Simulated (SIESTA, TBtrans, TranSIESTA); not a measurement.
## 7 atomic layers of AlAs(001), As-terminated, between Al(100) leads (relaxed at zero bias, lead layers held): electron transport

A study of how the conductance of 7 atomic layers of AlAs(001), As-terminated, between Al(100) leads (relaxed at zero bias, lead layers held) changes with the level of theory. The current runs along the third cell vector; the first and last atoms are layers of the leads.

Calculated with SIESTA 5.4.2, TranSIESTA 5.4.2 and TBtrans 5.4.2; PBE, numerical atomic orbitals (DZP), PseudoDojo norm-conserving files converted to PSML; other levels are named step by step, in the first sound run; inputs show where later runs differ.

### Step 1. The starting structure

The cell holds 33 atoms: 29 Al and 4 As. Its edges and angles: a = 4.040 Å, b = 4.040 Å, c = 35.735 Å, α = 90.0°, β = 90.0°, γ = 90.0°. Regions: left electrode layer, 8 atoms (8 Al); scattering region, 17 atoms (13 Al and 4 As); right electrode layer, 8 atoms (8 Al). The structure's axis is c.

### Step 2. Relaxation with the leads held

The cell was put together by a script, and a conductance hangs on how the channel binds, so the channel relaxes first, in a cell of fixed length. The input lists the atoms that are held; the electrode layers are among them, since they must match the electrode run.

The input, RELAX.fdf:

```
SystemLabel RELAX
NumberOfAtoms 33
NumberOfSpecies 2
%block ChemicalSpeciesLabel
  1 13 Al
  2 33 As
%endblock ChemicalSpeciesLabel
LatticeConstant 1.0 Ang
%block LatticeVectors
  4.040000 0.000000 0.000000
  0.000000 4.040000 0.000000
  0.000000 0.000000 35.734878
%endblock LatticeVectors
AtomicCoordinatesFormat Ang
%block AtomicCoordinatesAndAtomicSpecies
  0.000000 0.000000 1.010000 1
  2.020000 2.020000 1.010000 1
  2.020000 0.000000 3.030000 1
  0.000000 2.020000 3.030000 1
  0.000000 0.000000 5.050000 1
  2.020000 2.020000 5.050000 1
  2.020000 0.000000 7.070000 1
  0.000000 2.020000 7.070000 1
  0.000000 0.000000 9.090000 1
  2.020000 2.020000 9.090000 1
  2.020000 0.000000 11.110000 1
  0.000000 2.020000 11.110000 1
  0.000000 0.000000 12.548749 2
  2.020000 0.000000 13.984979 1
  2.020000 2.020000 15.421209 2
  0.000000 2.020000 16.857439 1
  0.000000 0.000000 18.293669 2
  2.020000 0.000000 19.729899 1
  2.020000 2.020000 21.166129 2
  2.020000 0.000000 22.604878 1
  0.000000 2.020000 22.604878 1
  0.000000 0.000000 24.624878 1
  2.020000 2.020000 24.624878 1
  2.020000 0.000000 26.644878 1
  0.000000 2.020000 26.644878 1
  0.000000 0.000000 28.664878 1
  2.020000 2.020000 28.664878 1
  2.020000 0.000000 30.684878 1
  0.000000 2.020000 30.684878 1
  0.000000 0.000000 32.704878 1
  2.020000 2.020000 32.704878 1
  2.020000 0.000000 34.724878 1
  0.000000 2.020000 34.724878 1
%endblock AtomicCoordinatesAndAtomicSpecies
XC.Functional GGA
XC.Authors PBE
PAO.BasisSize DZP
PAO.EnergyShift 0.01 Ry
PAO.SplitNorm 0.15
Mesh.Cutoff 250 Ry
ElectronicTemperature 800 K
Spin non-polarized
MaxSCFIterations 70
SCF.MustConverge true
SCF.DM.Tolerance 0.001
SCF.H.Tolerance 0.01 eV
SCF.Mixer.Method Pulay
SCF.Mixer.Weight 0.05
SCF.Mixer.History 10
WriteMullikenPop 1
%block kgrid.MonkhorstPack
  4 0 0 0.0
  0 4 0 0.0
  0 0 1 0.0
%endblock kgrid.MonkhorstPack
Diag.ParallelOverK true
MD.TypeOfRun Broyden
MD.Steps 16
MD.MaxForceTol 0.08 eV/Ang
MD.MaxDispl 0.15 Ang
Geometry.Must.Converge false
WriteForces true
WriteMDXmol true
%block Geometry.Constraints
  atom [1 -- 8]
  atom [26 -- 33]
%endblock Geometry.Constraints
```

Started as:

```sh
> OMP_NUM_THREADS=1 mpirun -n 4 siesta RELAX.fdf > relax.out
```

What it wrote:

```text
[set-up: chosen lines alone; mixer, timer, moment and ruler lines and repeats of a warning are left out throughout]
                           *  WELCOME TO SIESTA  *
reinit: Reading from file RELAX.fdf
reinit: System Label: RELAX
Semicore shell(s) with 10 electrons included in the valence for As
%block PAO.Basis                 # Define Basis set
# WARNING: This information might be incomplete!
Al                    2                    # Species label, number of l-shells
 n=3   0   2                         # n, l, Nzeta
   6.130      4.449
   1.000      1.000
 n=3   1   2 P   1                   # n, l, Nzeta, Polarization, NzetaPol
   7.969      5.883
   1.000      1.000
As                    4                    # Species label, number of l-shells
 n=4   0   2                         # n, l, Nzeta
   4.878      3.442
   1.000      1.000
 n=4   1   2                         # n, l, Nzeta
   6.330      4.543
   1.000      1.000
 n=3   2   1                         # n, l, Nzeta
   2.547
   1.000
 n=4   2   1                         # n, l, Nzeta
   6.330
   1.000
%endblock PAO.Basis
siesta: System type = bulk
initatomlists: Number of atoms, orbitals, and projectors:     33   449   594
redata: Spin configuration                          = none
redata: Mesh Cutoff                                 =   250.0000 Ry
redata: Max. number of SCF Iter                     =       70
Total number of electrons:   147.000000
siesta: k-grid: Number of k-points = 11
  [ 1 -- 8 ]
  [ 26 -- 33 ]
                        Begin Broyden opt. move =      0
Attempting to read DM from file... Failed...
InitMesh: MESH = 40 x 40 x 360 = 576000
InitMesh: Mesh cutoff (required, used) =   250.000   270.931 Ry
[...]
iscf     Eharris(eV)        E_KS(eV)     FreeEng(eV)     dDmax    Ef(eV) dHmax(eV)
   scf:    1   -13127.498113   -13314.154131   -13314.324184  1.656702 -4.522419 44.152907
   scf:    2   -10344.978051   -12488.285352   -12488.543843  0.365298 -4.066294196.384733
   scf:    3   -13225.787428   -13360.845904   -13361.025142  0.322065 -4.371454 16.117060
   scf:    4   -13368.280353   -13365.969537   -13366.156478  0.014433 -4.336575  4.969569
   scf:    5   -13365.391706   -13366.388425   -13366.583527  0.020339 -4.294067  3.286509
   scf:    6   -13366.657178   -13366.615851   -13366.809900  0.007138 -4.307973  1.187782
   scf:    7   -13366.619057   -13366.620824   -13366.815157  0.001087 -4.308517  1.267786
   scf:    8   -13366.616299   -13366.634294   -13366.830998  0.006839 -4.308908  1.134495
   scf:    9   -13366.630196   -13366.666448   -13366.863227  0.011572 -4.327279  1.075116
   scf:   10   -13366.672606   -13366.674022   -13366.870468  0.002110 -4.321782  0.568338
   scf:   11   -13366.675185   -13366.680435   -13366.877442  0.009654 -4.327813  0.261963
   scf:   12   -13366.682573   -13366.682726   -13366.879580  0.001135 -4.327841  0.116918
[... 142 or more further cycles, with the geometry moves between them ...]
   scf:    3   -21552.407845   -13329.093900   -13329.256306 24.869478 -4.516693 37.587700
   scf:    4   -13358.202440   -13355.346400   -13355.511558  0.070652 -4.454665 23.445647
   scf:    5   -13369.161244   -13367.325991   -13367.491952  0.064006 -4.426831  4.952080
   scf:    6   -13368.198080   -13367.964071   -13368.130661  0.021740 -4.414862  1.474005
   scf:    7   -13367.997066   -13368.030696   -13368.198004  0.006323 -4.409304  0.664362
   scf:    8   -13368.032942   -13368.036576   -13368.203565  0.004034 -4.410506  0.260447
   scf:    9   -13368.024402   -13368.032151   -13368.198977  0.001660 -4.409943  0.505145
   scf:   10   -13368.037537   -13368.038463   -13368.205535  0.002110 -4.408141  0.128041
   scf:   11   -13368.020054   -13368.032866   -13368.199640  0.002391 -4.409252  0.489451
   scf:   12   -13368.039746   -13368.036805   -13368.203671  0.000820 -4.408651  0.299278
   scf:   13   -13368.038988   -13368.038992   -13368.206007  0.001494 -4.408280  0.014337
   scf:   14   -13368.038978   -13368.038987   -13368.206012  0.000110 -4.408248  0.008764
SCF Convergence by DM+H criterion
max |DM_out - DM_in|         :     0.0001098238
max |H_out - H_in|      (eV) :     0.0087641503
SCF cycle converged after 14 iterations
[...]
siesta: E_KS(eV) =           -13368.0390
[...]
Max    0.068583    constrained
[...]
outcoor: Relaxed atomic coordinates (Ang):
[...]
siesta: Final energy (eV):
siesta:  Band Struct. =   -2591.433396
siesta:       Kinetic =    8984.892055
siesta:       Hartree =   16288.027815
siesta:         Edftu =       0.000000
siesta:       Eso     =       0.000000
siesta:    Ext. field =       0.000000
siesta:         Exch. =   -3190.333067
siesta:         Corr. =    -256.587493
siesta:     Bulk bias =       0.000000
siesta:   Exch.-corr. =   -3446.920560
siesta:  Ion-electron =  -41542.445499
siesta:       Ion-ion =    6348.407201
siesta:       Ekinion =       0.000000
siesta: D3 dispersion =       0.000000
siesta:         Total =  -13368.038987
siesta:         Fermi =      -4.408248
[...]
WARNING: BASIS_ENTHALPY and BASIS_HARRIS_ENTHALPY files are deprecated. They will be removed in future releases.
[...]
Job completed
Job completed
```

It took 16 min on 4 MPI ranks of Arm Neoverse V1, shared host; peak memory 1.7 GiB.

The steps of the relaxation:

```
step  energy less that of the first step (eV)
   1                                   0.0000
   2                                  -0.4612
   3                                  -1.0372
   4                                  -1.1566
   5                                  -1.2238
   6                                  -1.2710
   7                                  -1.2281
   8                                  -1.3281
   9                                  -1.3424
  10                                  -1.3448
```

The atoms that moved most (Å):

| atom | dx | dy | dz | length |
| --- | --- | --- | --- | --- |
| Al20 | 0.000 | 0.000 | 0.390 | 0.390 |
| Al11 | 0.000 | 0.000 | -0.377 | 0.377 |
| Al23 | 0.000 | 0.000 | 0.213 | 0.213 |
| Al21 | 0.000 | 0.000 | 0.186 | 0.186 |
| Al9 | 0.000 | 0.000 | -0.177 | 0.177 |
| Al12 | 0.000 | 0.000 | -0.176 | 0.176 |
| Al14 | 0.000 | 0.000 | 0.121 | 0.121 |
| Al22 | 0.000 | 0.000 | 0.120 | 0.120 |

The relaxed structure:

```xyz
33
Lattice="4.0400 0.0000 0.0000 0.0000 4.0400 0.0000 0.0000 0.0000 35.7349" Properties=species:S:1:pos:R:3 pbc="T T T"
Al    0.0000    0.0000    1.0100
Al    2.0200    2.0200    1.0100
Al    2.0200    0.0000    3.0300
Al    0.0000    2.0200    3.0300
Al    0.0000    0.0000    5.0500
Al    2.0200    2.0200    5.0500
Al    2.0200    0.0000    7.0700
Al    0.0000    2.0200    7.0700
Al    0.0000    0.0000    8.9128
Al    2.0200    2.0200    8.9979
Al    2.0200    0.0000   10.7326
Al    0.0000    2.0200   10.9335
As    0.0000    0.0000   12.6583
Al    2.0200    0.0000   14.1063
As    2.0200    2.0200   15.4801
Al    0.0000    2.0200   16.8578
As    0.0000    0.0000   18.2339
Al    2.0200    0.0000   19.6115
As    2.0200    2.0200   21.0626
Al    2.0200    0.0000   22.9947
Al    0.0000    2.0200   22.7911
Al    0.0000    0.0000   24.7449
Al    2.0200    2.0200   24.8376
Al    2.0200    0.0000   26.7117
Al    0.0000    2.0200   26.7256
Al    0.0000    0.0000   28.6649
Al    2.0200    2.0200   28.6649
Al    2.0200    0.0000   30.6849
Al    0.0000    2.0200   30.6849
Al    0.0000    0.0000   32.7049
Al    2.0200    2.0200   32.7049
Al    2.0200    0.0000   34.7249
Al    0.0000    2.0200   34.7249
```

Numbers from this step:

```yaml
free_energy: -13368.2060 eV
fermi_energy: -4.408 eV
orbitals: 449
largest_force_component_on_a_free_atom: 0.06858 eV/Å
geometry_steps: 11
```

The path lists 10 of the run's 11 geometries; the energy of the last one is missing from the table. From the first geometry to the last the energy changes by -1.36 eV.

### Step 3. One principal layer of the lead

This step: PBE, numerical atomic orbitals (DZP), PseudoDojo norm-conserving files converted to PSML; periodic bulk run (SIESTA 5.4.2).

System of this step: principal layer of the lead. It takes space group Fm-3m (No. 225, cubic). Conventional cell: a = 4.040 Å, b = 4.040 Å, c = 4.040 Å, α = 90.00°, β = 90.00°, γ = 90.00°. Nearest to Al lie 12 Al at 2.86 Å.

The half-infinite leads enter through self-energies, which come from the Hamiltonian of one bulk principal layer. This run also gives the lead's Fermi level, to which the junction is matched.

The input, ELEC.fdf:

```
SystemLabel ELEC
NumberOfAtoms 8
NumberOfSpecies 2
%block ChemicalSpeciesLabel
  1 13 Al
  2 33 As
%endblock ChemicalSpeciesLabel
LatticeConstant 1.0 Ang
%block LatticeVectors
  4.040000 0.000000 0.000000
  0.000000 4.040000 0.000000
  0.000000 0.000000 8.080000
%endblock LatticeVectors
AtomicCoordinatesFormat Ang
%block AtomicCoordinatesAndAtomicSpecies
  0.000000 0.000000 1.010000 1
  2.020000 2.020000 1.010000 1
  2.020000 0.000000 3.030000 1
  0.000000 2.020000 3.030000 1
  0.000000 0.000000 5.050000 1
  2.020000 2.020000 5.050000 1
  2.020000 0.000000 7.070000 1
  0.000000 2.020000 7.070000 1
%endblock AtomicCoordinatesAndAtomicSpecies
XC.Functional GGA
XC.Authors PBE
PAO.BasisSize DZP
PAO.EnergyShift 0.01 Ry
PAO.SplitNorm 0.15
Mesh.Cutoff 250 Ry
ElectronicTemperature 300 K
Spin non-polarized
MaxSCFIterations 200
SCF.MustConverge true
SCF.DM.Tolerance 0.0001
SCF.H.Tolerance 0.001 eV
SCF.Mixer.Method Pulay
SCF.Mixer.Weight 0.05
SCF.Mixer.History 10
WriteMullikenPop 1
%block kgrid.MonkhorstPack
  6 0 0 0.0
  0 6 0 0.0
  0 0 12 0.0
%endblock kgrid.MonkhorstPack
Diag.ParallelOverK true
TS.HS.Save true
TS.DE.Save true
```

Started as:

```sh
> OMP_NUM_THREADS=1 mpirun -n 4 siesta ELEC.fdf > dzp.lead.out
```

What it wrote:

```text
[set-up: chosen lines alone; mixer, timer, moment and ruler lines and repeats of a warning are left out throughout]
                           *  WELCOME TO SIESTA  *
reinit: Reading from file ELEC.fdf
reinit: System Label: ELEC
Semicore shell(s) with 10 electrons included in the valence for As
%block PAO.Basis                 # Define Basis set
# WARNING: This information might be incomplete!
Al                    2                    # Species label, number of l-shells
 n=3   0   2                         # n, l, Nzeta
   6.130      4.449
   1.000      1.000
 n=3   1   2 P   1                   # n, l, Nzeta, Polarization, NzetaPol
   7.969      5.883
   1.000      1.000
As                    4                    # Species label, number of l-shells
 n=4   0   2                         # n, l, Nzeta
   4.878      3.442
   1.000      1.000
 n=4   1   2                         # n, l, Nzeta
   6.330      4.543
   1.000      1.000
 n=3   2   1                         # n, l, Nzeta
   2.547
   1.000
 n=4   2   1                         # n, l, Nzeta
   6.330
   1.000
%endblock PAO.Basis
siesta: System type = bulk
initatomlists: Number of atoms, orbitals, and projectors:      8   104   144
redata: Spin configuration                          = none
redata: Mesh Cutoff                                 =   250.0000 Ry
redata: Max. number of SCF Iter                     =      200
Total number of electrons:    24.000000
siesta: k-grid: Number of k-points = 240
Attempting to read DM from file... Failed...
InitMesh: MESH = 40 x 40 x 80 = 128000
InitMesh: Mesh cutoff (required, used) =   250.000   270.931 Ry
[...]
iscf     Eharris(eV)        E_KS(eV)     FreeEng(eV)     dDmax    Ef(eV) dHmax(eV)
   scf:    1     -481.147453     -503.927967     -503.934784  1.649032 -4.636095  0.067310
   scf:    2     -503.929776     -503.928872     -503.935675  0.001825 -4.638046  0.063763
   scf:    3     -503.944680     -503.936961     -503.943513  0.031350 -4.674438  0.000718
   scf:    4     -503.936961     -503.936961     -503.943513  0.000088 -4.674454  0.000393
SCF Convergence by DM+H criterion
max |DM_out - DM_in|         :     0.0000877021
max |H_out - H_in|      (eV) :     0.0003925627
SCF cycle converged after 4 iterations
[...]
siesta: E_KS(eV) =             -503.9370
[...]
Max    0.000000    constrained
[...]
siesta: Final energy (eV):
siesta:  Band Struct. =    -218.886643
siesta:       Kinetic =     184.733382
siesta:       Hartree =       0.758934
siesta:         Edftu =       0.000000
siesta:       Eso     =       0.000000
siesta:    Ext. field =       0.000000
siesta:         Exch. =    -201.165648
siesta:         Corr. =     -34.619771
siesta:     Bulk bias =       0.000000
siesta:   Exch.-corr. =    -235.785420
siesta:  Ion-electron =    -168.999287
siesta:       Ion-ion =    -284.644571
siesta:       Ekinion =       0.000000
siesta: D3 dispersion =       0.000000
siesta:         Total =    -503.936961
siesta:         Fermi =      -4.674454
[...]
WARNING: BASIS_ENTHALPY and BASIS_HARRIS_ENTHALPY files are deprecated. They will be removed in future releases.
[...]
Mulliken Atomic Populations:
Atom #   charge [q] valence [e]  Species
     1     0.000000    3.000000  Al
     2     0.000000    3.000000  Al
     3     0.000000    3.000000  Al
     4    -0.000000    3.000000  Al
     5     0.000000    3.000000  Al
     6    -0.000000    3.000000  Al
     7    -0.000000    3.000000  Al
     8    -0.000000    3.000000  Al
--------------------
 Total     0.000000
[...]
Job completed
Job completed
```

Elapsed: 15 s, on 4 MPI ranks; peak memory 0.86 GiB.

Numbers from this step:

```yaml
free_energy: -503.9435 eV
fermi_energy: -4.674 eV
orbitals: 104
largest_coupling_past_the_next_principal_layer: 0 eV
```

SIESTA lists orbital radii in bohr. The longest on the lead's atoms, 7.97 bohr, is 4.22 Å, so two such orbitals overlap up to 8.43 Å; the nearest atoms of layers two apart are 10.30 Å apart. The projectors of the pseudopotentials let the Hamiltonian reach a little farther than the overlap.

A principal layer may touch only the next one. The stored Hamiltonian has no element past the next layer.

[end of part 1 of 3]

[Logs are printed without paths, hosts, clocks, repeated set-up lines and the standing remarks that a program may print on its own settings, such as how far it seeks lower states.]

[Hosts, paths, dates, database ids (printed as entryN), source tags and the programs' standing remarks are cut or masked in the printed files.]

[The hand estimate by Mott's formula is printed only where it lies within 25 % of the full integral.]
